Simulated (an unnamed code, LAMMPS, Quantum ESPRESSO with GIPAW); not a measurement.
# Si5La4Al2CaO20: from melt to NMR spectrum

Aim: build a small model, relax it by DFT, and compute the NMR parameters of every atom, sorted by its surroundings. The system is a lanthanum aluminosilicate glass of 32 atoms, Si5La4Al2CaO20.

## (1) Making the glass

A disordered network takes many picoseconds of dynamics to form, which is cheap only with a classical potential.

5 SiO2, 1 Al2O3 and 7 CaO are placed at random in a cube, melted at 4000 K and cooled at 20 K/ps under a pair potential with partial charges, then annealed from 600 K and put through a short minimisation. The parameters are a working set for making starting structures, not a validated force field for this composition.

Contents of glass.data:

```
glass

34 atoms
4 atom types

0 7.7695 xlo xhi
0 7.7695 ylo yhi
0 7.7695 zlo zhi

Masses

1 28.085 # Si
2 26.982 # Al
3 40.078 # Ca
4 15.999 # O

Atoms # charge

1 1 2.4000 1.5038 1.7338 5.6628
2 1 2.4000 0.0406 1.6427 4.2946
3 1 2.4000 2.2879 2.0631 1.0555
4 1 2.4000 5.0744 3.8725 5.4113
5 1 2.4000 7.1603 0.0650 2.2793
6 2 1.8000 0.4238 3.4931 1.9775
7 2 1.8000 4.8838 0.3708 3.3375
8 3 1.2000 7.0981 3.1299 0.4234
9 3 1.2000 0.4681 1.4384 7.4767
10 3 1.2000 1.5486 0.5716 2.4775
11 3 1.2000 5.2064 5.4035 0.2393
12 3 1.2000 7.3286 2.6401 6.2171
13 3 1.2000 4.7981 0.7615 0.0966
14 3 1.2000 7.0036 0.8770 6.3630
15 4 -1.2000 2.3782 5.1477 1.9289
16 4 -1.2000 1.5985 0.2473 0.7456
17 4 -1.2000 1.0527 5.6267 0.3837
18 4 -1.2000 3.7961 3.3183 6.7501
19 4 -1.2000 0.4400 5.9094 4.4945
20 4 -1.2000 2.4138 7.4057 7.0702
21 4 -1.2000 0.1153 4.9938 6.6188
22 4 -1.2000 6.6408 5.1446 4.6780
23 4 -1.2000 7.0158 5.5331 2.7847
24 4 -1.2000 0.9798 4.0605 3.7640
[... 7 lines left out ...]
32 4 -1.2000 3.4644 3.7448 1.1480
33 4 -1.2000 3.1696 1.8570 2.7867
34 4 -1.2000 3.4358 4.1261 4.6600
```

Contents of in.glass:

```
units metal
atom_style charge
boundary p p p
read_data glass.data
pair_style hybrid/overlay coul/dsf 0.25 8.0 pedone 5.5
pair_coeff * * coul/dsf
pair_coeff 1 1 pedone 0 1 1 20 # Si-Si
pair_coeff 1 2 pedone 0 1 1 20 # Si-Al
pair_coeff 1 3 pedone 0 1 1 20 # Si-Ca
pair_coeff 1 4 pedone 0.340554 2.0067 2.1 1 # Si-O
pair_coeff 2 2 pedone 0 1 1 20 # Al-Al
pair_coeff 2 3 pedone 0 1 1 20 # Al-Ca
pair_coeff 2 4 pedone 0.361581 1.900442 2.164818 0.9 # Al-O
pair_coeff 3 3 pedone 0 1 1 20 # Ca-Ca
pair_coeff 3 4 pedone 0.030211 2.241334 2.923245 5 # Ca-O
pair_coeff 4 4 pedone 0.042395 1.379316 3.618701 22 # O-O
neigh_modify every 1 delay 0 check yes one 4000
minimize 1e-6 1e-6 300 3000
reset_timestep 0
timestep 0.001
velocity all create 4000 121 mom yes rot yes
thermo_style custom step temp pe press vol density
thermo 5000
fix 1 all nvt temp 4000 4000 0.1
run 20000
unfix 1
timestep 0.002
thermo 7708
dump 1 all custom 18500 quench.dump id type xs ys zs
dump_modify 1 sort id
fix 2 all nvt temp 4000 300 0.1
run 92500
unfix 2
undump 1
thermo 2500
fix 3 all npt temp 600 300 0.1 iso 1.0 1.0 1.0
run 15000
unfix 3
fix 4 all box/relax iso 0.0
minimize 1e-10 1e-8 2000 20000
write_dump all custom final.dump id type xs ys zs modify sort id
```

Command:

```
$ lmp -in in.glass -log none -nocite
```

Numbers of over 12 decimals in the logs are rounded to 6 here.

The program printed:

```text
LAMMPS
  orthogonal box = (0 0 0) to (7.7695 7.7695 7.7695)
  34 atoms
   Step          Temp          E_pair         E_mol          TotEng         Press
         0   0             -61.242925      0             -61.242925      612531.65
        78   0             -432.27056      0             -432.27056     -21631.355
Loop on 1 procs for 78 steps with 34 atoms
Minimization stats:
  Stopping criterion = linesearch alpha is zero
  Energy initial, next-to-last, final =
     -61.242925  -432.270556711915  -432.270556711915
   Step          Temp          PotEng         Press          Volume        Density
         0   4000          -432.27056      17226.467      469.00688      2.8144306
      5000   3742.5322     -412.85525      86443.791      469.00688      2.8144306
     10000   4791.5293     -412.78884      84834.668      469.00688      2.8144306
     15000   4224.2366     -416.37553      68057.485      469.00688      2.8144306
     20000   4143.6834     -413.71182      120011.23      469.00688      2.8144306
Loop on 1 procs for 20000 steps with 34 atoms
   Step          Temp          PotEng         Press          Volume        Density
     20000   4143.6834     -413.71182      120011.23      469.00688      2.8144306
     23124   4116.4302     -415.22987      48856.711      469.00688      2.8144306
     30832   3899.9768     -416.62878      48275.53       469.00688      2.8144306
     38540   3283.4575     -416.56584      88641.109      469.00688      2.8144306
     46248   3756.417      -419.16601      68017.725      469.00688      2.8144306
     53956   2487.6905     -421.75606      52595.788      469.00688      2.8144306
     61664   3098.0327     -422.58905      79056.472      469.00688      2.8144306
     69372   2249.467      -424.10077      59232.492      469.00688      2.8144306
     77080   2077.6102     -425.7924       12235.959      469.00688      2.8144306
     84788   1116.0869     -428.67496     -2958.1376      469.00688      2.8144306
     92496   1026.4584     -429.00413     -12177.962      469.00688      2.8144306
    100204   1037.0745     -431.70195     -4304.8265      469.00688      2.8144306
    107912   497.1847      -433.06573     -16014.006      469.00688      2.8144306
    112500   283.94835     -433.84812     -42318.458      469.00688      2.8144306
Loop on 1 procs for 92500 steps with 34 atoms
   Step          Temp          PotEng         Press          Volume        Density
    112500   283.94835     -433.84812     -42318.458      469.00688      2.8144306
    115000   500.39555     -432.8572      -2827.9442      454.3014       2.9055321
    117500   418.2422      -432.94213     -493.13745      458.66208      2.8779081
    120000   561.14205     -433.57299      4493.0987      454.83973      2.9020932
    122500   496.18815     -433.45374     -6701.7388      468.91814      2.8149632
    125000   348.46901     -433.67158     -4271.1039      463.24588      2.8494313
    127500   243.50925     -433.77557     -1331.6391      455.80961      2.8959181
Loop on 1 procs for 15000 steps with 34 atoms
WARNING: Energy due to 1 extra global DOFs will be included in minimizer energies
   Step          Temp          PotEng         Press          Volume        Density
    127500   243.50925     -433.77557     -1331.6391      455.80961      2.8959181
    127569   243.50925     -435.16263      2586.6801      450.25049      2.9316732
Loop on 1 procs for 69 steps with 34 atoms
Minimization stats:
  Stopping criterion = linesearch alpha is zero
  Energy initial, next-to-last, final =
     -433.775572581444  -435.162627373029  -435.162627373029
```

After the quench: divalent ions replaced, three for two, by La3.

## (2) Relaxing the model

NMR parameters follow bond lengths and angles closely, so the start is relaxed by DFT first. The cell keeps its cubic shape and may change its volume.

This step: DFT, PBE, plane-wave PAW, default files, scalar-relativistic, relaxation (unnamed code).

Contents of input.yaml:

```yaml
crystal:
  lattice:
    - [7.7404071886, 0.0, 0.0]
    - [0.0, 7.7404071886, 0.0]
    - [0.0, 0.0, 7.7404071886]
  atoms:
    - { symbol: Si, position: [0.670027, 0.346379, 0.716013] }
    - { symbol: Si, position: [0.299344, 0.724098, 0.294311] }
    - { symbol: Si, position: [0.122112, 0.468509, 0.561603] }
    - { symbol: Si, position: [0.621271, 0.727744, 0.561587] }
    - { symbol: Si, position: [0.927982, 0.331628, 0.247835] }
    - { symbol: La, position: [0.946931, 0.033504, 0.654148] }
    - { symbol: La, position: [0.662493, 0.052141, 0.943565] }
    - { symbol: La, position: [0.833282, 0.613482, 0.899554] }
    - { symbol: La, position: [0.554178, 0.399497, 0.207712] }
    - { symbol: Al, position: [0.258056, 0.100145, 0.166244] }
    - { symbol: Al, position: [0.386133, 0.140084, 0.547338] }
    - { symbol: Ca, position: [0.254148, 0.821323, 0.85561] }
    - { symbol: O, position: [0.857279, 0.294058, 0.79041] }
    - { symbol: O, position: [0.087758, 0.574062, 0.736485] }
    - { symbol: O, position: [0.196081, 0.891568, 0.225556] }
    - { symbol: O, position: [0.577399, 0.407411, 0.8924] }
    - { symbol: O, position: [0.477667, 0.752142, 0.406706] }
    - { symbol: O, position: [0.562795, 0.784725, 0.75007] }
    - { symbol: O, position: [0.102231, 0.266531, 0.151852] }
    - { symbol: O, position: [0.85363, 0.518576, 0.187297] }
    - { symbol: O, position: [0.399935, 0.165626, 0.324468] }
    - { symbol: O, position: [0.348536, 0.614053, 0.124462] }
    - { symbol: O, position: [0.179068, 0.605409, 0.413559] }
    - { symbol: O, position: [0.982949, 0.344416, 0.455081] }
    - { symbol: O, position: [0.659975, 0.511469, 0.58293] }
    - { symbol: O, position: [0.922474, 0.895975, 0.931108] }
    - { symbol: O, position: [0.286769, 0.347164, 0.60685] }
    - { symbol: O, position: [0.782678, 0.186951, 0.215604] }
    - { symbol: O, position: [0.59208, 0.17051, 0.640596] }
    - { symbol: O, position: [0.23602, 0.993636, 0.607489] }
    - { symbol: O, position: [0.365781, 0.091448, 0.975301] }
    - { symbol: O, position: [0.794567, 0.819371, 0.504174] }
  symmetry: { detect: false }
kpoints:
  mp_grid: { grid: [1, 1, 1] }
scf:
  occupations: { method: fermi_dirac, width: 0.05 }
hamiltonian:
  xc: pbe
output:
  forces: true
  stress: true
relax:
  f_tol: 0.04
  max_steps: 150
  escape_saddle: false
  cell: { stress_tol: 0.6, fix: [shape] }
```

Command:

```
$ dft run input.yaml --threads 4 --pin off --max-ram 8192MiB --backend cpu --events-out ev --progress --plain --runs-dir out
```

The program printed:

```text
Engine: dft, aarch64-unknown-linux-gnu
Pseudopotentials: kind: paw
Pseudopotential: Si, paw, valence charge 4, recommended cutoff 420 eV (normal), Si.paw
Pseudopotential: La, paw, valence charge 11, recommended cutoff 420 eV (normal), La.paw
Pseudopotential: Al, paw, valence charge 3, recommended cutoff 420 eV (normal), Al.paw
Pseudopotential: Ca, paw, valence charge 10, recommended cutoff 420 eV (normal), Ca.paw
Pseudopotential: O, paw, valence charge 6, recommended cutoff 420 eV (normal), O.paw
Functional definition: PBE
  parameter kappa = 0.804
  parameter beta = 0.066725
  exchange = pbe_x(kappa = kappa, mu = beta*pi^2/3)
  correlation = pbe_c(beta = beta)
Crystal: 32 atoms, lattice volume = 463.758 Å³
Basis set: ecut = 420 eV, 9045 PW (Γ), exchange–correlation on 108×108×108 points (8 copies of the dense FFT grid, shifted against one another)
Bands: 132, of which v1, the nominal top of the filled ones, is band 100 counted from 1 (99 counted from 0)
Symmetry: 1 space group operations
k-points: 1
Non-local potential: Si, projectors of the file, l = 0: 2, l = 1: 2, l = 2: 2
Non-local potential: La, projectors of the file, l = 0: 3, l = 1: 2, l = 2: 2, l = 3: 3
Non-local potential: Al, projectors of the file, l = 0: 2, l = 1: 2, l = 2: 1
Non-local potential: Ca, projectors of the file, l = 0: 3, l = 1: 2, l = 2: 2
Non-local potential: O, projectors of the file, l = 0: 2, l = 1: 2, l = 2: 1
PAW form: soft (Blöchl's): semilocal exchange-correlation on the pseudo side does not see the compensation charge
PAW one-centre angular grid: Si, 110 points (default); XC on 64 Gauss nodes
PAW one-centre angular grid: La, 590 points (default); XC on 64 Gauss nodes
PAW one-centre angular grid: Al, 110 points (default); XC on 64 Gauss nodes
PAW one-centre angular grid: Ca, 110 points (default); XC on 64 Gauss nodes
PAW one-centre angular grid: O, 110 points (default); XC on 64 Gauss nodes
Initial density: superposition of atomic densities (neutral atoms: chi_scale 0, normalization atom), corrected by the library's trained network
Initial wavefunctions: pseudopotential atomic-orbital guess
Functional: x = pbe(κ = 0.804, μ = 0.219515), c = pbe(β = 0.066725)
SCF iter   1: F=—  HF=-42461.201011 eV  |F-HF|=—  |Δ(HF+E_count)|=         —  Δρ=3.44e-3  dr2=6.16e-2  ethr=1.77e-3  ⟨swp⟩=9.0  Hψ=674  notcnv=0
preconditioner: auto → Resta (q_TF=auto, 2.371 Å⁻¹)  ε∞=4.8  [insulator: Δε(μ)=3.087 eV  Ē_g=12.212 eV  σ=0.050 eV  W_gap=1.00  n_scr=92 (ndim 8)  ℏωp=23.8 eV  f_vac=0.093  D(μ)=0.00/eV (n_scr^D=0)  ε∞_Penn≈4.8]
SCF iter   2: F=—  HF=-42461.185416 eV  |F-HF|=—  |Δ(HF+E_count)|=   1.56e-2  Δρ=1.74e-3  dr2=1.37e-2  ethr=3.08e-5  ⟨swp⟩=2.0  Hψ=251  notcnv=0  defer=28
SCF iter   3: F=—  HF=-42461.185679 eV  |F-HF|=—  |Δ(HF+E_count)|=   2.63e-4  Δρ=8.01e-4  dr2=4.01e-3  ethr=6.84e-6  ⟨swp⟩=2.0  Hψ=205  notcnv=0  defer=28
SCF iter   4: F=—  HF=-42461.185646 eV  |F-HF|=—  |Δ(HF+E_count)|=   3.23e-5  Δρ=3.01e-4  dr2=5.40e-4  ethr=2.00e-6  ⟨swp⟩=2.0  Hψ=203  notcnv=0  defer=28
SCF iter   5: F=—  HF=-42461.185654 eV  |F-HF|=—  |Δ(HF+E_count)|=   7.68e-6  Δρ=1.58e-4  dr2=1.30e-4  ethr=2.70e-7  ⟨swp⟩=2.0  Hψ=185  notcnv=0  defer=28
SCF iter   6: F=—  HF=-42461.185689 eV  |F-HF|=—  |Δ(HF+E_count)|=   3.49e-5  Δρ=5.94e-5  dr2=1.92e-5  ethr=6.50e-8  ⟨swp⟩=2.0  Hψ=184  notcnv=0  defer=28
SCF iter   7: F=—  HF=-42461.185607 eV  |F-HF|=—  |Δ(HF+E_count)|=   8.15e-5  Δρ=3.23e-5  dr2=5.27e-6  ethr=9.61e-9  ⟨swp⟩=2.0  Hψ=227  notcnv=0  defer=28
SCF iter   8: F=—  HF=-42461.185609 eV  |F-HF|=—  |Δ(HF+E_count)|=   2.04e-6  Δρ=9.68e-6  dr2=6.31e-7  ethr=2.63e-9  ⟨swp⟩=2.0  Hψ=178  notcnv=0  defer=28
SCF iter   9: F=—  HF=-42461.185610 eV  |F-HF|=—  |Δ(HF+E_count)|=   5.67e-7  Δρ=6.89e-6  dr2=2.30e-7  ethr=3.15e-10  ⟨swp⟩=2.0  Hψ=195  notcnv=0  defer=28
[...]
SCF converged after 5 iterations
Free energy (F): -42464.720353 eV
Harris-Foulkes:  -42464.720353 eV  (|F-HF|=3.84e-8)
Internal energy: -42464.720353 eV  (E = F + TS)
E sigma→0 (E₀):  -42464.720353 eV
Fermi energy:    7.042011 eV
--- Per-component energies (eV) ---
  E_band       = -737.189162
  E_kinetic    = 4865.790936
  E_local      = -11788.249976  (includes V_loc(G=0)·N_el)
  E_nonlocal   = 1548.537733
  E_hartree    = 4331.675093
  E_xc         = -2543.395128
  E_vxc        = -2958.877442  (∫ρ·V_xc dr)
  E_paw        = -29196.803888  (= ΣΔE_a)
  E_vpaw       = -1067.792563  (= ΣTr[D̂ρ^β])
  E_aug_tail   = 0.049877  (compensation charges beyond the density's cutoff)
  E_ewald      = -9682.325000
  E_smearing   = -0.000000  (= −TS)
  E_closure    = 0.000000  (closes the sum)
  Σ components = -42464.720353   (vs F -42464.720353, Δ=0.00e0)
--- Forces (eV/Å), atoms counted from 1 ---
  atom   1  Si     0.00629281    -0.00132041     0.03469953
  atom   2  Si    -0.01495764     0.01079347    -0.00443455
  atom   3  Si    -0.01658180    -0.02038763     0.01300168
  atom   4  Si    -0.00545793     0.01938651     0.02313408
  atom   5  Si    -0.00251485    -0.00611633    -0.00271007
  atom   6  La    -0.00619639    -0.00558936    -0.00610426
  atom   7  La    -0.00704235     0.01981863     0.00021041
  atom   8  La     0.00473115    -0.00404151    -0.00176466
  atom   9  La     0.01339725    -0.02229561    -0.00627272
  atom  10  Al     0.01369258     0.01961574     0.01610171
  atom  11  Al     0.00515805     0.03746893     0.01627321
  atom  12  Ca     0.00037233     0.00812395     0.00131063
  atom  13  O      0.00451783     0.00105686    -0.00278460
  atom  14  O      0.00076147     0.00412231    -0.00325074
[...]
atom  28  O     -0.00256006    -0.00372708    -0.00060607
  atom  29  O     -0.01070096     0.00563191    -0.00910872
  atom  30  O     -0.00892284    -0.01752630     0.01228892
  atom  31  O      0.00091863    -0.00731093    -0.00922809
  atom  32  O      0.00342576    -0.00254081     0.00108948
  max |Σ_I F_I| component: 3.43e-5 eV/Å
--- Stress (GPa, compression-positive) ---
        1.560483       1.079193      -1.429438
        1.079204       0.279867       0.989307
       -1.429447       0.989309      -1.119764
  P = ⅓ Tr σ = 0.2402 GPa (2.402 kbar)
--- Relaxed structure (19 steps of the walk, 18 accepted, 1 SCFs on fresh bases) ---
  F+E_penalty+E_count = -42464.72035277 eV   max|allowed force component| = 3.747e-2 eV/Å   (the final SCF, on the basis selected at the relaxed cell)
  cell:  # Å, volume = 480.5815 Å³
    - [7.832896, 0, 0]
    - [0, 7.832896, 0]
    - [0, 0, 7.832896]
  atoms:
    - { symbol: Si, position: [0.644241, 0.339541, 0.720215] }
    - { symbol: Si, position: [0.303610, 0.742925, 0.298047] }
    - { symbol: Si, position: [0.134583, 0.471596, 0.547097] }
    - { symbol: Si, position: [0.616692, 0.718500, 0.573842] }
    - { symbol: Si, position: [0.933940, 0.331307, 0.237733] }
    - { symbol: La, position: [0.954408, 0.031437, 0.601241] }
    - { symbol: La, position: [0.678796, 0.054712, 0.977729] }
    - { symbol: La, position: [0.860442, 0.615749, 0.878278] }
    - { symbol: La, position: [0.537294, 0.435400, 0.214070] }
    - { symbol: Al, position: [0.256997, 0.098765, 0.176733] }
    - { symbol: Al, position: [0.362531, 0.152154, 0.556898] }
    - { symbol: Ca, position: [0.294287, 0.809580, 0.852774] }
    - { symbol: O, position: [0.842859, 0.286006, 0.760707] }
    - { symbol: O, position: [0.085573, 0.605535, 0.698249] }
    - { symbol: O, position: [0.180826, 0.907433, 0.275826] }
    - { symbol: O, position: [0.579859, 0.391373, 0.913657] }
    - { symbol: O, position: [0.479616, 0.761250, 0.419196] }
    - { symbol: O, position: [0.570122, 0.768436, 0.770598] }
    - { symbol: O, position: [0.093709, 0.248727, 0.134719] }
    - { symbol: O, position: [0.853784, 0.510128, 0.161405] }
    - { symbol: O, position: [0.391164, 0.196173, 0.333933] }
    - { symbol: O, position: [0.376029, 0.671253, 0.115670] }
    - { symbol: O, position: [0.213173, 0.574851, 0.381950] }
    - { symbol: O, position: [0.985346, 0.352760, 0.445281] }
    - { symbol: O, position: [0.629969, 0.499203, 0.578024] }
    - { symbol: O, position: [0.913847, 0.901212, 0.878960] }
    - { symbol: O, position: [0.267104, 0.340332, 0.630706] }
    - { symbol: O, position: [0.767648, 0.201205, 0.231305] }
    - { symbol: O, position: [0.567183, 0.158177, 0.653818] }
    - { symbol: O, position: [0.234832, 0.984172, 0.627128] }
    - { symbol: O, position: [0.391952, 0.039038, 1.009270] }
    - { symbol: O, position: [0.799212, 0.794703, 0.522859] }
```

Run time: 44 s. Hardware: 4 threads of Arm Neoverse V1, shared host; peak memory 0.59 GiB; 2.6 min of CPU time.

The steps of the relaxation:

```csv
step,energy less that of the first step (eV),largest force component (eV/Å),pressure (GPa),volume (Å³)
1,0.0000,3.4334,4.92,463.76
2,-1.9621,1.5154,2.45,470.65
3,-2.8576,0.9342,1.62,473.28
4,-3.2050,0.5646,-0.60,484.30
5,-3.2443,0.7445,1.08,479.33
6,-3.3903,0.2947,0.03,483.38
7,-3.3809,0.3536,0.22,481.36
8,-3.4296,0.1309,0.06,482.68
9,-3.4383,0.1257,-0.13,483.90
10,-3.4432,0.0959,-0.03,483.16
11,-3.4460,0.0562,0.02,483.07
12,-3.4512,0.0592,0.01,482.29
13,-3.4532,0.0547,-0.03,482.21
14,-3.4556,0.0567,-0.05,481.88
15,-3.4581,0.0565,-0.01,481.40
16,-3.4599,0.0364,-0.02,481.15
17,-3.4624,0.0467,-0.01,480.57
18,-3.4628,0.0481,0.04,480.62
19,-3.4633,0.0375,0.00,480.58
20*,-3.5347,0.0375,0.24,480.58
```

Relaxation steps marked * repeat the geometry before them on a plane-wave basis chosen anew for their cell, so energy and pressure can jump there. Relaxation step 7 was tried and not accepted.

| cell as run | before | after | change |
| --- | --- | --- | --- |
| a (Å) | 7.740 | 7.833 | +1.2 % |
| b (Å) | 7.740 | 7.833 | +1.2 % |
| c (Å) | 7.740 | 7.833 | +1.2 % |
| volume (Å³/atom) | 14.49 | 15.02 | +3.6 % |

The atoms that moved most (Å, as changes of fractional coordinates times the final cell):

| atom | dx | dy | dz | length |
| --- | --- | --- | --- | --- |
| O31 | 0.205 | -0.411 | 0.266 | 0.530 |
| O22 | 0.215 | 0.448 | -0.069 | 0.502 |
| O23 | 0.267 | -0.239 | -0.248 | 0.436 |
| O15 | -0.119 | 0.124 | 0.394 | 0.430 |
| La6 | 0.059 | -0.016 | -0.414 | 0.419 |
| O26 | -0.068 | 0.041 | -0.408 | 0.416 |
| O14 | -0.017 | 0.247 | -0.299 | 0.388 |
| Ca12 | 0.314 | -0.092 | -0.022 | 0.328 |

Final coordinates:

```xyz
32
Lattice="7.8329 0.0000 0.0000 0.0000 7.8329 0.0000 0.0000 0.0000 7.8329" Properties=species:S:1:pos:R:3 pbc="T T T"
Si    5.0463    2.6596    5.6414
Si    2.3781    5.8193    2.3346
Si    1.0542    3.6940    4.2854
Si    4.8305    5.6279    4.4948
Si    7.3155    2.5951    1.8621
La    7.4758    0.2462    4.7095
La    5.3169    0.4286    7.6584
La    6.7398    4.8231    6.8795
La    4.2086    3.4104    1.6768
Al    2.0130    0.7736    1.3843
Al    2.8397    1.1918    4.3621
Ca    2.3051    6.3414    6.6797
O     6.6020    2.2403    5.9585
O     0.6703    4.7431    5.4693
O     1.4164    7.1078    2.1605
O     4.5420    3.0656    7.1566
O     3.7568    5.9628    3.2835
O     4.4657    6.0191    6.0360
O     0.7340    1.9483    1.0552
O     6.6876    3.9958    1.2643
O     3.0639    1.5366    2.6157
O     2.9454    5.2579    0.9060
O     1.6698    4.5028    2.9918
O     7.7181    2.7631    3.4878
O     4.9345    3.9102    4.5276
O     7.1581    7.0591    6.8848
O     2.0922    2.6658    4.9403
O     6.0129    1.5760    1.8118
O     4.4427    1.2390    5.1213
O     1.8394    7.7089    4.9122
O     3.0701    0.3058    7.9055
O     6.2601    6.2248    4.0955
```

[end of part 1 of 3]

[Banner, clock, file and message-heading lines were taken out of the pw.x and gipaw.x logs.]

[Logs are printed without paths, hosts, clocks, repeated set-up lines and the standing remarks that a program may print on its own settings, such as how far it seeks lower states.]

[Hosts, paths, dates, database ids (printed as entryN), source tags and the programs' standing remarks are cut or masked in the printed files.]

[Where a shifted k mesh is named, it is that of the shielding runs; field gradients and relaxations by the unnamed code can have run on the unshifted mesh.]

[This study's Quantum ESPRESSO runs used a patched development version (8.0dev).]
